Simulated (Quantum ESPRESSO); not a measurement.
# Carriers in TiO2 (invented, CdI2 type), part 5 of 7

How do electrons and holes move in TiO2 (invented, CdI2 type)? Find the band edges, their curvature and the transport coefficients against doping.

Quantum ESPRESSO 7.5; DFT PBE, scalar-relativistic, plane waves, GBRV ultrasoft pseudopotentials.

So far, gap on the ground-state mesh (eV): step 2 (a first look on a coarse mesh) 2.00; step 3 (relaxation) 2.68. The relaxed cell has a = 2.991, c = 5.497 Å (conventional setting).

**7. Search between mesh points**

An extremum need not lie on a mesh point. Small steps around each candidate give slope and curvature, and a Newton step moves towards the true extremum.

Input file bands.in:

```
&CONTROL
  verbosity = 'high'
  calculation = 'bands'
  prefix      = 'x'
  outdir      = './tmp'
  pseudo_dir  = './pseudo'
/
&SYSTEM
  nbnd = 21
  ibrav       = 0
  nat         = 3
  ntyp        = 2
  ecutwfc     = 45.0
  ecutrho     = 270.0
  occupations = 'fixed'
/
&ELECTRONS
  diago_full_acc = .true.
  diago_thr_init = 1.0d-9
  conv_thr         = 1.0d-12
  mixing_beta      = 0.7
  electron_maxstep = 100
/
ATOMIC_SPECIES
 Ti     47.8670  Ti.upf
 O      15.9990  O.upf
CELL_PARAMETERS angstrom
     2.990746826    0.000000000    0.000000000
    -1.495373413    2.590062728    0.000000000
     0.000000000    0.000000000    5.496740465
ATOMIC_POSITIONS crystal
 Ti     0.000000000   0.000000000   0.000000000
 O      0.333333333   0.666666667   0.175730011
 O      0.666666667   0.333333333   0.824269989
K_POINTS crystal
 19
   0.111111111  0.166666667  0.000000000 1
   0.143186126  0.150629159  0.000000000 1
   0.111111111  0.194444444  0.000000000 1
   0.111111111  0.166666667  0.058951173 1
   0.133791572  0.174968291  0.000000000 1
   0.133791572  0.135684581  0.000000000 1
   0.133791572  0.155326436  0.041684774 1
   0.133791572  0.155326436 -0.041684774 1
   0.111111111  0.186308522  0.041684774 1
   0.111111111  0.186308522 -0.041684774 1
   0.079036096  0.182704174  0.000000000 1
   0.111111111  0.138888889  0.000000000 1
   0.111111111  0.166666667 -0.058951173 1
   0.088430651  0.158365042  0.000000000 1
   0.088430651  0.197648752  0.000000000 1
   0.088430651  0.178006897 -0.041684774 1
   0.088430651  0.178006897  0.041684774 1
   0.111111111  0.147024812 -0.041684774 1
   0.111111111  0.147024812  0.041684774 1
```

The run is started by

```bash
$ OMP_NUM_THREADS=1 mpirun -n 4 pw.x -nk 4 -in bands.in > bands.out
```

What it wrote:

```text
[banner, memory and clock lines left out]
Program PWSCF v.7.5

     Atomic positions and unit cell read from directory:
     ./tmp/x.save/

     Message from routine setup:
     using ibrav=0 with symmetry is DISCOURAGED, use correct ibrav instead

     G-vector sticks info

     bravais-lattice index     =            0
     lattice parameter (alat)  =       5.6517  a.u.
     unit-cell volume          =     287.3371 (a.u.)^3
     number of atoms/cell      =            3
     number of atomic types    =            2
     number of electrons       =        24.00
     number of Kohn-Sham states=           21
     kinetic-energy cutoff     =      45.0000  Ry
     charge density cutoff     =     270.0000  Ry
     Exchange-correlation= SLA  PW   PBE  PBE
                           (   1   4   3   4   0   0   0)

     celldm(1)=   5.651692  celldm(2)=   0.000000  celldm(3)=   0.000000
     celldm(4)=   0.000000  celldm(5)=   0.000000  celldm(6)=   0.000000

     crystal axes: (cart. coord. in units of alat)
               a(1) = (   1.000000   0.000000   0.000000 )
               a(2) = (  -0.500000   0.866025   0.000000 )
               a(3) = (   0.000000   0.000000   1.837916 )

     reciprocal axes: (cart. coord. in units 2 pi/alat)
               b(1) = (  1.000000  0.577350 -0.000000 )
               b(2) = (  0.000000  1.154701  0.000000 )
               b(3) = (  0.000000 -0.000000  0.544095 )

     PseudoPot. # 1 for Ti read from file:
     ./pseudo/Ti.upf
     Pseudo is Ultrasoft + core correction, Zval = 12.0
     Using radial grid of  851 points,  6 beta functions with:
                l(1) =   0
                l(2) =   0
                l(3) =   1
                l(4) =   1
                l(5) =   2
                l(6) =   2
     Q(r) pseudized with  6 coefficients,  rinner =    1.000   1.000   1.000
                                                       1.000   1.000

     PseudoPot. # 2 for O  read from file:
     ./pseudo/O.upf
     Pseudo is Ultrasoft + core correction, Zval =  6.0
     Using radial grid of  737 points,  5 beta functions with:
                l(1) =   0
                l(2) =   0
                l(3) =   1
                l(4) =   1
                l(5) =   2
     Q(r) pseudized with  8 coefficients,  rinner =    0.900   0.900   0.900
                                                       0.900   0.900

     atomic species   valence    mass     pseudopotential
     Ti               12.00    47.86700     Ti( 1.00)
     O                 6.00    15.99900     O ( 1.00)

     12 Sym. Ops., with inversion, found

   Cartesian axes

     site n.     atom                  positions (alat units)
         1        Ti     tau(   1) = (   0.0000000   0.0000000   0.0000000  )
         2        O      tau(   2) = (  -0.0000000   0.5773503   0.3229769  )
         3        O      tau(   3) = (   0.5000000   0.2886751   1.5149387  )

   Crystallographic axes

     site n.     atom                  positions (cryst. coord.)
         1        Ti     tau(   1) = (  0.0000000  0.0000000  0.0000000  )
         2        O      tau(   2) = (  0.3333333  0.6666667  0.1757300  )
         3        O      tau(   3) = (  0.6666667  0.3333333  0.8242700  )

     number of k points=    19
                       cart. coord. in units 2pi/alat
        k(    1) = (   0.1111111   0.2566001   0.0000000), wk =   0.1052632
        k(    2) = (   0.1431861   0.2566001   0.0000000), wk =   0.1052632
        k(    3) = (   0.1111111   0.2886751   0.0000000), wk =   0.1052632
        k(    4) = (   0.1111111   0.2566001   0.0320750), wk =   0.1052632
        k(    5) = (   0.1337916   0.2792806   0.0000000), wk =   0.1052632
        k(    6) = (   0.1337916   0.2339197   0.0000000), wk =   0.1052632
        [...]

                       cryst. coord.
        k(    1) = (   0.1111111   0.1666667   0.0000000), wk =   0.1052632
        k(    2) = (   0.1431861   0.1506292   0.0000000), wk =   0.1052632
        k(    3) = (   0.1111111   0.1944444   0.0000000), wk =   0.1052632
        k(    4) = (   0.1111111   0.1666667   0.0589512), wk =   0.1052632
        k(    5) = (   0.1337916   0.1749683   0.0000000), wk =   0.1052632
        k(    6) = (   0.1337916   0.1356846   0.0000000), wk =   0.1052632
        [...]

     Dense  grid:    21445 G-vectors     FFT dimensions: (  30,  30,  60)

     Smooth grid:    11721 G-vectors     FFT dimensions: (  25,  25,  45)

     Dynamical RAM for                 wfc:       0.47 MB

     Dynamical RAM for     wfc (w. buffer):       0.47 MB

     Dynamical RAM for           str. fact:       0.65 MB

     Dynamical RAM for           local pot:       0.00 MB

     Dynamical RAM for          nlocal pot:       0.98 MB

     Dynamical RAM for                qrad:       2.64 MB

     Dynamical RAM for          rho,v,vnew:       2.22 MB

     Dynamical RAM for           G-vectors:       1.32 MB

     Dynamical RAM for          h,s,v(r/c):       0.08 MB

     Dynamical RAM for          <psi|beta>:       0.01 MB

     Dynamical RAM for                 psi:       0.94 MB

     Dynamical RAM for                hpsi:       0.94 MB

     Dynamical RAM for                spsi:       0.94 MB

     Dynamical RAM for      wfcinit/wfcrot:       0.95 MB

     Dynamical RAM for           addusdens:      15.62 MB

     Check: negative core charge=   -0.000005

     The potential is recalculated from file :
     ./tmp/x.save/charge-density

     negative rho (up, down):  1.184E-03 0.000E+00
     Starting wfcs are   18 randomized atomic wfcs +    3 random wfcs

     Band Structure Calculation
     Davidson diagonalization with overlap

     Computing kpt #:     1  of     5 on this pool

     Computing kpt #:     2  of     5 on this pool

     Computing kpt #:     3  of     5 on this pool

     Computing kpt #:     4  of     5 on this pool

     Computing kpt #:     5  of     5 on this pool

     ethr =  1.00E-09,  avg # of iterations = 28.7

     End of band structure calculation

          k = 0.1111 0.2566 0.0000 (  1463 PWs)   bands (ev):

   -52.2984 -28.5932 -28.5449 -28.3909 -12.7432 -11.9072   0.3400   0.8110
     0.9314   2.1302   2.7848   4.0558   7.2739   7.4233   8.1115  10.1380
    10.4516  13.1693  17.1169  18.3770  21.6650

          k = 0.1432 0.2566 0.0000 (  1464 PWs)   bands (ev):

   -52.2956 -28.6104 -28.5409 -28.3999 -12.6891 -11.9320   0.3617   0.8131
     0.9777   2.1009   2.6794   4.0554   7.3456   7.4286   8.0803  10.1586
    10.3773  13.3263  17.2492  18.4660  21.5791

          k = 0.1111 0.2887 0.0000 (  1458 PWs)   bands (ev):

   -52.2926 -28.6363 -28.5347 -28.4037 -12.6377 -11.9516   0.3513   0.8321
     1.0396   1.9925   2.6893   4.0334   7.2937   7.5238   8.0507  10.0937
    10.4331  13.4789  17.3834  18.5260  21.2870

          k = 0.1111 0.2566 0.0321 (  1461 PWs)   bands (ev):

   -52.2984 -28.5932 -28.5449 -28.3909 -12.7430 -11.9075   0.3321   0.8105
     0.9404   2.1324   2.7855   4.0534   7.2739   7.4230   8.1133  10.1108
    10.4617  13.2121  17.0345  18.4162  21.6898

     [... levels at further points cut ...]
          k = 0.1111 0.2339 0.0227 (  1463 PWs)   bands (ev):

   -52.3024 -28.5637 -28.5515 -28.3821 -12.8177 -11.8740   0.3267   0.7765
     0.8631   2.2578   2.8651   4.0522   7.2534   7.3453   8.1520  10.1638
    10.4841  12.9808  16.8880  18.2808  21.9555

     XML data file, pseudopotentials, collected wavefunctions
```

It took 1.7 s on 4 MPI ranks of Arm Neoverse V2, shared host; peak memory 0.09 GiB; 6.4 s of CPU time.

**8. Locating the extrema**

Input file bands.in:

```
&CONTROL
  verbosity = 'high'
  calculation = 'bands'
  prefix      = 'x'
  outdir      = './tmp'
  pseudo_dir  = './pseudo'
/
&SYSTEM
  nbnd = 21
  ibrav       = 0
  nat         = 3
  ntyp        = 2
  ecutwfc     = 45.0
  ecutrho     = 270.0
  occupations = 'fixed'
/
&ELECTRONS
  diago_full_acc = .true.
  diago_thr_init = 1.0d-9
  conv_thr         = 1.0d-12
  mixing_beta      = 0.7
  electron_maxstep = 100
/
ATOMIC_SPECIES
 Ti     47.8670  Ti.upf
 O      15.9990  O.upf
CELL_PARAMETERS angstrom
     2.990746826    0.000000000    0.000000000
    -1.495373413    2.590062728    0.000000000
     0.000000000    0.000000000    5.496740465
ATOMIC_POSITIONS crystal
 Ti     0.000000000   0.000000000   0.000000000
 O      0.333333333   0.666666667   0.175730011
 O      0.666666667   0.333333333   0.824269989
K_POINTS crystal
 19
   0.139961038  0.137680833 -0.000667527 1
   0.150652710  0.132334997 -0.000667527 1
   0.139961038  0.146940092 -0.000667527 1
   0.139961038  0.137680833  0.018982864 1
   0.147521192  0.140448041 -0.000667527 1
   0.147521192  0.127353471 -0.000667527 1
   0.147521192  0.133900756  0.013227398 1
   0.147521192  0.133900756 -0.014562452 1
   0.139961038  0.144228118  0.013227398 1
   0.139961038  0.144228118 -0.014562452 1
   0.129269367  0.143026669 -0.000667527 1
   0.139961038  0.128421574 -0.000667527 1
   0.139961038  0.137680833 -0.020317918 1
   0.132400885  0.134913625 -0.000667527 1
   0.132400885  0.148008195 -0.000667527 1
   0.132400885  0.141460910 -0.014562452 1
   0.132400885  0.141460910  0.013227398 1
   0.139961038  0.131133548 -0.014562452 1
   0.139961038  0.131133548  0.013227398 1
```

What it wrote:

```text
[banner, memory and clock lines left out]
Program PWSCF v.7.5

     Atomic positions and unit cell read from directory:
     ./tmp/x.save/

     Message from routine setup:
     using ibrav=0 with symmetry is DISCOURAGED, use correct ibrav instead

     G-vector sticks info

     bravais-lattice index     =            0
     lattice parameter (alat)  =       5.6517  a.u.
     unit-cell volume          =     287.3371 (a.u.)^3
     number of atoms/cell      =            3
     number of atomic types    =            2
     number of electrons       =        24.00
[...]
10.4068  13.2125  17.1514  18.4043  21.6906

          k = 0.1400 0.2505-0.0004 (  1462 PWs)   bands (ev):

[...]
10.3933  13.2526  17.1860  18.4265  21.6565

          k = 0.1400 0.2398 0.0103 (  1462 PWs)   bands (ev):

[...]
10.4154  13.1568  17.0945  18.3783  21.7649

     [... levels at further points cut ...]
          k = 0.1400 0.2322 0.0072 (  1462 PWs)   bands (ev):

   -52.3001 -28.5791 -28.5485 -28.3884 -12.7728 -11.8946   0.3420   0.7938
     0.8985   2.2020   2.7888   4.0597   7.3082   7.3564   8.1273  10.1749
    10.4320  13.0872  17.0380  18.3384  21.8382

     XML data file, pseudopotentials, collected wavefunctions
```

Run time: 1.7 s. Hardware: 4 MPI ranks; peak memory 0.09 GiB.

(Continued in part 6 of 7.)

[Launcher and loader lines and one remark on files are left out of these logs.]

[Logs are printed without paths, hosts, clocks, repeated set-up lines and the standing remarks that a program may print on its own settings, such as how far it seeks lower states.]

[Hosts, paths, dates, database ids (printed as entryN), source tags and the programs' standing remarks are cut or masked in the printed files.]
